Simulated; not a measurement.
# What ScI3 (model cell, started as ReO3 type) distorts into, part 2 of 3

Which phase does ScI3 (model cell, started as ReO3 type) fall into along its unstable mode, and how much energy does it gain?

DFT PBEsol, scalar-relativistic, plane waves, PAW.

So far, highest frequency on the path or at a solved wavevector (cm⁻¹): step 2 (the dispersion) 239. Also lowest frequency on the path (cm⁻¹): step 2 -29.7.

The structure was built from a prototype and need not be the compound's stable phase.

## 6. Relaxing from the distorted cell

Starting from the lowest point found, all atoms and the cell are let go, so that strain and other modes of the same symmetry can join in.

Input file input.yaml:

```yaml
crystal:
  lattice:
    - [-5.6762507146, 0.0, 0.0]
    - [0.0, -5.6762507146, -5.6762507146]
    - [0.0, -5.6762507146, 5.6762507146]
  atoms:
    - { symbol: Sc, position: [0.0, 0.5, 0.5] }
    - { symbol: Sc, position: [0.0, 0.0, 0.0] }
    - { symbol: I, position: [0.5, 0.5, 0.5] }
    - { symbol: I, position: [0.5, 0.0, 0.0] }
    - { symbol: I, position: [1.0, 0.8028517881, 0.6971482119] }
    - { symbol: I, position: [1.0, 0.1971482119, 0.3028517881] }
    - { symbol: I, position: [1.0, 0.3028517881, 0.8028517881] }
    - { symbol: I, position: [1.0, 0.6971482119, 0.1971482119] }
kpoints:
  mp_grid: { grid: [6, 4, 4] }
hamiltonian:
  xc: pbesol
scf:
  occupations: { method: fixed }
output:
  forces: true
  stress: true
  eigenvalues: true
relax:
  adjacent_minimum: "off"
  f_tol: 0.002
  max_steps: 120
  cell: { stress_tol: 0.03 }
```

The run is started by

```
$ dft run input.yaml --threads 4 --pin off --max-ram 7168MiB --backend cpu --events-out ev --progress --plain --runs-dir out
```

Numbers of over 12 decimals in the logs are rounded to 6 here.

The log of the run:

```text
[...]
Crystal: 8 atoms, lattice volume = 365.776 Å³
Basis set: ecut = 420 eV, 7131 PW (Γ), exchange–correlation on 80×108×108 points (8 copies of the dense FFT grid, shifted against one another)
Bands: 75, of which v1, the nominal top of the filled ones, is band 62 counted from 1 (61 counted from 0)
Symmetry: 16 space group operations
[...]
k-points: 24 of 96
[...]
SCF iter   1: F=—  HF=-48825.067154 eV  |F-HF|=—  |Δ(HF+E_count)|=         —  Δρ=2.34e-3  dr2=3.68e-2  ethr=1.77e-3  ⟨swp⟩=5.1  Hψ=6040  notcnv=0  defer=224
[...]
SCF iter   8: F=-48825.058797 eV  HF=-48825.058797 eV  |F-HF|=1.95e-8  |Δ(HF+E_count)|=   9.23e-7  Δρ=3.35e-6  dr2=6.34e-8  ethr=8.06e-11  ⟨swp⟩=16.8  Hψ=10668  notcnv=0
SCF 1 converged in 8 iterations: F = -48825.058797 eV  dr2 = 6.34e-8
[...]
relax step   1: F+E_penalty+E_count = -48825.05879664 eV  Δ(F+E_penalty+E_count) = +0.000e0 eV  max|allowed force component| = 5.299e-2 eV/Å  Δτ_max = 0.0000 Å  P = -1.102 GPa  Ω = 365.776 Å³  (8 SCF iters, dr2 threshold 1.00e-7 eV, accepted)
Crystal: 8 atoms, lattice volume = 344.094 Å³
Basis set: ecut = 420 eV, 6715 PW (Γ), exchange–correlation on 80×108×108 points (8 copies of the dense FFT grid, shifted against one another)
[...]
iter 1 solved again at ethr=2.42e-4 eV; its pass at ethr=3.10e-3 eV (dr2=3.00e-1 eV) is discarded
[...]
SCF iter   7: F=-48825.229961 eV  HF=-48825.229959 eV  |F-HF|=1.96e-6  |Δ(HF+E_count)|=   1.68e-5  Δρ=9.85e-6  dr2=5.39e-7  ethr=6.45e-10  ⟨swp⟩=14.5  Hψ=11210  notcnv=0
SCF 2 converged in 7 iterations: F = -48825.229961 eV  dr2 = 5.39e-7
[...]
relax step   2: F+E_penalty+E_count = -48825.22996059 eV  Δ(F+E_penalty+E_count) = -1.712e-1 eV  max|allowed force component| = 9.000e-2 eV/Å  Δτ_max = 0.1611 Å  P = -0.145 GPa  Ω = 344.094 Å³  energy of the carried Pulay correction = +2.180e-3 eV  (7 SCF iters, dr2 threshold 8.00e-7 eV, accepted)
Crystal: 8 atoms, lattice volume = 334.050 Å³
Basis set: ecut = 420 eV, 6503 PW (Γ), exchange–correlation on 80×108×108 points (8 copies of the dense FFT grid, shifted against one another)
[...]
SCF iter   7: F=-48825.231341 eV  HF=-48825.231341 eV  |F-HF|=5.87e-7  |Δ(HF+E_count)|=   5.75e-6  Δρ=6.88e-6  dr2=1.76e-7  ethr=4.08e-10  ⟨swp⟩=16.2  Hψ=10396  notcnv=0
SCF 3 converged in 7 iterations: F = -48825.231341 eV  dr2 = 1.76e-7
[...]
relax step   3: F+E_penalty+E_count = -48825.23134143 eV  Δ(F+E_penalty+E_count) = -1.381e-3 eV  max|allowed force component| = 2.187e-1 eV/Å  Δτ_max = 0.1969 Å  P = -0.082 GPa  Ω = 334.050 Å³  energy of the carried Pulay correction = +3.269e-3 eV  (7 SCF iters, dr2 threshold 5.06e-7 eV, accepted)
[...]
relax step   4: F+E_penalty+E_count = -48825.26165032 eV  Δ(F+E_penalty+E_count) = -3.031e-2 eV  max|allowed force component| = 4.130e-2 eV/Å  Δτ_max = 0.1244 Å  P = -0.031 GPa  Ω = 339.061 Å³  energy of the carried Pulay correction = +2.719e-3 eV  (6 SCF iters, dr2 threshold 8.00e-7 eV, accepted)
[...]
relax step   5: F+E_penalty+E_count = -48825.26521428 eV  Δ(F+E_penalty+E_count) = -3.564e-3 eV  max|allowed force component| = 4.060e-3 eV/Å  Δτ_max = 0.0324 Å  P = +0.037 GPa  Ω = 336.742 Å³  energy of the carried Pulay correction = +2.972e-3 eV  (6 SCF iters, dr2 threshold 1.07e-7 eV, accepted)
[...]
relax step   6: F+E_penalty+E_count = -48825.26528896 eV  Δ(F+E_penalty+E_count) = -7.468e-5 eV  max|allowed force component| = 4.476e-5 eV/Å  Δτ_max = 0.0003 Å  P = +0.001 GPa  Ω = 337.162 Å³  energy of the carried Pulay correction = +2.926e-3 eV  (6 SCF iters, dr2 threshold 1.01e-8 eV, accepted)
[...]
SCF iter   7: F=-48825.262359 eV  HF=-48825.262359 eV  |F-HF|=0.00e0  |Δ(HF+E_count)|=  8.00e-11  Δρ=2.68e-8  dr2=7.34e-12  ethr=1.00e-12  ⟨swp⟩=18.7  Hψ=12319  notcnv=0
SCF 7 converged in 7 iterations: F = -48825.262359 eV  dr2 = 7.34e-12
relax step   7: F+E_penalty+E_count = -48825.26235948 eV  Δ(F+E_penalty+E_count) = +2.929e-3 eV  max|allowed force component| = 2.872e-5 eV/Å  Δτ_max = 0.0000 Å  P = -0.001 GPa  Ω = 337.162 Å³  stress off target by 1.04e-3 GPa  SCF on the basis re-selected at this cell (its energy is not comparable with the rows above)  (7 SCF iters)
basis re-selected at this cell: Δ(F+E_penalty+E_count) = +2.929e-3 eV, ΔP = -0.001 GPa vs the last step (what re-selecting the basis moved, of the pressure what is left beyond the Pulay correction that the steps carried, after the strain that the cell walked since its last selection, with what the two solves' SCF thresholds leave and, on support functions, any second-order correction that the steps lacked; it is no m [...]
SCF converged after 7 iterations
Free energy (F): -48825.262359 eV
[...]
Internal energy: -48825.262359 eV  (E = F + TS)
E sigma→0 (E₀):  -48825.262359 eV
Fermi energy:    4.213421 eV
[...]
--- Forces (eV/Å), atoms counted from 1 ---
  atom   1  Sc    -0.00000000     0.00000000     0.00000000
  atom   2  Sc     0.00000000     0.00000000     0.00000000
  atom   3  I      0.00000000     0.00000000     0.00000000
  atom   4  I      0.00000000     0.00000000    -0.00000000
  atom   5  I     -0.00000000    -0.00000000     0.00002872
  atom   6  I      0.00000000     0.00000000    -0.00002872
  atom   7  I     -0.00000000     0.00002872     0.00000000
  atom   8  I      0.00000000    -0.00002872    -0.00000000
  max |Σ_I F_I| component: 2.03e-20 eV/Å
--- Stress (GPa, compression-positive) ---
       -0.001038       0.000000       0.000000
        0.000000      -0.000266      -0.000000
        0.000000      -0.000000      -0.000266
  P = ⅓ Tr σ = -0.0005 GPa (-0.005 kbar)
--- Band table (eV; the first three rows and the last of 24) ---
  k-point 0: bands = [... 58 lower, 3.3719, 3.5198, 3.9248, 3.9248, 5.3927, 5.3927, 5.5227, 5.9051, ... 9 higher]
  k-point 1: bands = [... 58 lower, 3.3124, 3.3723, 3.4789, 3.7661, 5.5636, 5.5733, 5.8032, 6.1503, ... 9 higher]
  k-point 2: bands = [... 58 lower, 3.0928, 3.0928, 3.6241, 3.6241, 5.9333, 5.9333, 5.9633, 5.9633, ... 9 higher]
  k-point 23: bands = [... 58 lower, 2.8923, 2.8923, 4.0753, 4.0753, 6.0030, 6.0030, 6.4407, 6.4407, ... 9 higher]
--- Relaxed structure (6 steps of the walk, 6 accepted, 1 SCFs on fresh bases) ---
  F+E_penalty+E_count = -48825.26235948 eV   max|allowed force component| = 2.872e-5 eV/Å   (the final SCF, on the basis selected at the relaxed cell)
  cell:  # Å, volume = 337.1624 Å³
    - [-5.685815, 0, 0]
    - [0, -5.445130, -5.445130]
    - [0, -5.445130, 5.445130]
  atoms:
    - { symbol: Sc, position: [0, 0.5, 0.5] }
    - { symbol: Sc, position: [0, -9.168323757343326e-19, -9.168323757343326e-19] }
    - { symbol: I, position: [0.5, 0.5, 0.5] }
    - { symbol: I, position: [0.5, -9.168323757343326e-19, -9.168323757343326e-19] }
    - { symbol: I, position: [1.0, 0.826262, 0.673738] }
    - { symbol: I, position: [1.0, 0.173738, 0.326262] }
    - { symbol: I, position: [1.0, 0.326262, 0.826262] }
    - { symbol: I, position: [1.0, 0.673738, 0.173738] }
```

Elapsed: 33 s, on 4 threads of Intel Xeon 6975P-C (Granite Rapids), shared host; peak memory 1.2 GiB; 2.1 min of CPU time.

Relaxation path:

```
step  energy less that of the first step (eV)  largest force component (eV/Å)  pressure (GPa)  volume (Å³)
   1                                   0.0000                          0.0530           -1.10       365.78
   2                                  -0.1712                          0.0900           -0.14       344.09
   3                                  -0.1725                          0.2187           -0.08       334.05
   4                                  -0.2029                          0.0413           -0.03       339.06
   5                                  -0.2064                          0.0041            0.04       336.74
   6                                  -0.2065                          0.0000            0.00       337.16
  7*                                  -0.2036                          0.0000            0.00       337.16
```

Relaxation steps marked * repeat the geometry before them on a plane-wave basis chosen anew for their cell, so energy and pressure can jump there.

Forces are held to the 16 operations that the run works with; a distortion that breaks them can't arise in this run.

```csv
cell as run,before,after,change
a (Å),5.676,5.686,+0.2 %
b (Å),8.027,7.701,-4.1 %
c (Å),8.027,7.701,-4.1 %
volume (Å³/atom),45.72,42.15,-7.8 %
```

The atoms that moved most (Å, as changes of fractional coordinates times the final cell):

```
atom     dx      dy      dz  length
  I6  0.000   0.000   0.255   0.255
  I5  0.000   0.000  -0.255   0.255
  I8  0.000   0.255   0.000   0.255
  I7  0.000  -0.255   0.000   0.255
```

Final coordinates:

```cif
data_structure
_symmetry_space_group_name_H-M 'P 1'
_symmetry_Int_Tables_number 1
_cell_length_a 5.6858
_cell_length_b 7.7006
_cell_length_c 7.7006
_cell_angle_alpha 90.000
_cell_angle_beta 90.000
_cell_angle_gamma 90.000
_cell_volume 337.16
loop_
_atom_site_label
_atom_site_type_symbol
_atom_site_fract_x
_atom_site_fract_y
_atom_site_fract_z
_atom_site_occupancy
Sc1 Sc 0.00000 0.50000 0.50000 1
Sc2 Sc 0.00000 0.00000 0.00000 1
I3 I 0.50000 0.50000 0.50000 1
I4 I 0.50000 0.00000 0.00000 1
I5 I 0.00000 0.82626 0.67374 1
I6 I 0.00000 0.17374 0.32626 1
I7 I 0.00000 0.32626 0.82626 1
I8 I 0.00000 0.67374 0.17374 1
```

Numbers from this step:

- pressure: -5.23e-4 GPa
- gap on the k-mesh: 1.179 eV
- volume per atom: 42.15 Å³

The distorted start has space group P4/mbm; the relaxation ends in P4/mbm.

## 7. The new phase in its own primitive cell

The relaxed structure is symmetrised, reduced to its primitive cell and relaxed tightly, as its phonons need.

Input file input.yaml:

```yaml
crystal:
  lattice:
    - [7.7005760731, 0.0, 0.0]
    - [0.0, 7.7005760731, 0.0]
    - [0.0, 0.0, 5.6858152004]
  atoms:
    - { symbol: Sc, position: [0.5, 0.5, 0.0] }
    - { symbol: Sc, position: [0.0, 0.0, 0.0] }
    - { symbol: I, position: [0.5, 0.5, 0.5] }
    - { symbol: I, position: [0.0, 0.0, 0.5] }
    - { symbol: I, position: [0.8262624112, 0.6737375888, 0.0] }
    - { symbol: I, position: [0.1737375888, 0.3262624112, 0.0] }
    - { symbol: I, position: [0.3262624112, 0.8262624112, 0.0] }
    - { symbol: I, position: [0.6737375888, 0.1737375888, 0.0] }
kpoints:
  mp_grid: { grid: [4, 4, 6] }
hamiltonian:
  xc: pbesol
scf:
  occupations: { method: fixed }
output:
  forces: true
  stress: true
  eigenvalues: true
relax:
  adjacent_minimum: "off"
  f_tol: 0.001
  max_steps: 60
  cell: { stress_tol: 0.01 }
```

The log of the run:

```text
[...]
Crystal: 8 atoms, lattice volume = 337.162 Å³
Basis set: ecut = 420 eV, 6591 PW (Γ), exchange–correlation on 108×108×80 points (8 copies of the dense FFT grid, shifted against one another)
Bands: 75, of which v1, the nominal top of the filled ones, is band 62 counted from 1 (61 counted from 0)
Symmetry: 16 space group operations
[...]
k-points: 24 of 96
[...]
- [0.0, 7.7005760731, 0.0]
    - [0.0, 0.0, 5.6858152004]
  atoms:
    - { symbol: Sc, position: [0.5, 0.5, 0.0] }
    - { symbol: Sc, position: [0.0, 0.0, 0.0] }
    - { symbol: I, position: [0.5, 0.5, 0.5] }
    - { symbol: I, position: [0.0, 0.0, 0.5] }
    - { symbol: I, position: [0.826262, 0.673738, 0.0] }
    - { symbol: I, position: [0.173738, 0.326262, 0.0] }
    - { symbol: I, position: [0.326262, 0.826262, 0.0] }
    - { symbol: I, position: [0.673738, 0.173738, 0.0] }
[key lines of the parts left out:]
SCF converged after 7 iterations
Free energy (F): -48825.262359 eV
Fermi energy:    4.213421 eV
P = ⅓ Tr σ = -0.0005 GPa (-0.005 kbar)
```

The job ended after 11 s (4 threads; peak memory 1.2 GiB).

Little changed from the start: no atom moved by 0.005 Å and no cell edge by 0.1 %.

This step gave:

```
pressure           : -5.24e-4 GPa
direct gap on mesh : 1.322 eV
```

The largest force component left is 0.020 meV/Å and the pressure is -0.001 GPa, within the tolerances set. The cell now holds 42.15 Å³/atom.

[end of part 2 of 3]

[Logs are printed without paths, hosts, clocks, repeated set-up lines and the standing remarks that a program may print on its own settings, such as how far it seeks lower states.]

[Hosts, paths, dates, database ids (printed as entryN), source tags and the programs' standing remarks are cut or masked in the printed files.]
